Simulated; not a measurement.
The system is linear Tc chain, N placed at the side, bridge site.

The cell holds 13 atoms: 12 Tc and 1 N. Its edges and angles: a = 7.500 Å, b = 7.500 Å, c = 26.023 Å, α = 90.0°, β = 90.0°, γ = 90.0°. Regions: held atoms, 7 atoms (7 Tc); free atoms, 6 atoms (5 Tc and 1 N). Vacuum lies along a and b. The structure's axis is c.

```xyz
13
Lattice="7.5000 0.0000 0.0000 0.0000 7.5000 0.0000 0.0000 0.0000 26.0230" Properties=species:S:1:pos:R:3
Tc    3.7500    3.7500    0.0000
Tc    3.7500    3.7500    2.1686
Tc    3.7500    3.7500    4.3372
Tc    3.7500    3.7500    6.5057
Tc    3.7500    3.6095    9.5826
Tc    3.7500    5.1254   10.9090
Tc    3.7500    3.7125   12.8084
Tc    3.7500    3.8824   16.3330
Tc    3.7500    5.3395   17.9194
Tc    3.7500    3.7500   19.5172
Tc    3.7500    3.7500   21.6858
Tc    3.7500    3.7500   23.8544
N     3.7500    4.2467   14.5194
```

Computed with an electronic-structure code: DFT PBE, plane waves, PAW; transmission of a junction in a chain. Run with cutoff 500 eV, 1×1×5 k-mesh, Fermi-Dirac occupations, smearing width 0.05 eV, collinear spin, defect N placed at the side, bridge site, PAW set dft+soft 2, starting moments on Tc, summing to 0.36 μB. The run is spin-polarised. The program calls the step of the lead's Hamiltonian too large. The largest term of its error estimate for the conductance is 28147 %.

In doubt: warnings of the run leave room for a lower electronic state, so energies may not be the lowest and differences between runs may mislead.

**Question.** Give the transmission against energy at this level of theory.

Each channel passes at most one electron wave, so a value between whole numbers means that at least one channel is partly reflected. At the Fermi level the transmission is 0.226 (spin up) and 0.365 (spin down).

Transmission against energy, zero at the Fermi level:

| energy (eV) | spin up | spin down |
| --- | --- | --- |
| -2.00 | 0.0661 | 0.579 |
| -1.90 | 0.0403 | 0.412 |
| -1.79 | 0.111 | 0.351 |
| -1.69 | 0.0234 | 0.748 |
| -1.58 | 0.0170 | 0.0710 |
| -1.48 | 0.00705 | 0.0590 |
| -1.37 | 0.00933 | 0.00594 |
| -1.23 | 0.0215 | 0.297 |
| -1.12 | 0.237 | 0.00371 |
| -1.02 | 0.727 | 0.324 |
| -0.92 | 0.698 | 0.490 |
| -0.88 | 1.17 | 0.351 |
| -0.81 | 0.242 | 0.869 |
| -0.70 | 0.279 | 0.513 |
| -0.60 | 1.06 | 0.145 |
| -0.56 | 1.23 | 0.114 |
| -0.49 | 1.15 | 0.0806 |
| -0.42 | 1.52 | 0.0666 |
| -0.39 | 1.37 | 0.0794 |
| -0.28 | 0.867 | 0.103 |
| -0.18 | 0.758 | 0.310 |
| -0.07 | 0.210 | 0.593 |
| -0.01 | 0.216 | 0.374 |
| 0.07 | 0.427 | 0.108 |
| 0.17 | 0.213 | 0.272 |
| 0.28 | 0.132 | 0.457 |
| 0.38 | 0.453 | 0.871 |
| 0.48 | 1.88 | 1.18 |
| 0.59 | 0.630 | 1.73 |
| 0.69 | 0.226 | 1.11 |
| 0.80 | 0.0341 | 0.838 |
| 0.91 | 0.0497 | 0.474 |
| 1.01 | 0.0851 | 0.369 |
| 1.11 | 0.0828 | 0.159 |
| 1.22 | 0.356 | 0.165 |
| 1.36 | 0.182 | 0.132 |
| 1.47 | 0.510 | 0.192 |
| 1.53 | 1.27 | 0.304 |
| 1.57 | 1.24 | 0.429 |
| 1.68 | 0.211 | 1.16 |
| 1.78 | 1.05 | 0.782 |
| 1.89 | 0.991 | 0.635 |
| 1.99 | 0.654 | 0.933 |

Run time: 7.9 min on 4 threads of Arm Neoverse V1, shared host (SCF, transmission and DOS, PBE, spin-polarised, Tc12N, 13 atoms, k-mesh 1×1×5, cutoff 500 eV).

[Logs are printed without paths, hosts, clocks, repeated set-up lines and the standing remarks that a program may print on its own settings, such as how far it seeks lower states.]

[Hosts, paths, dates, database ids (printed as entryN), source tags and the programs' standing remarks are cut or masked in the printed files.]
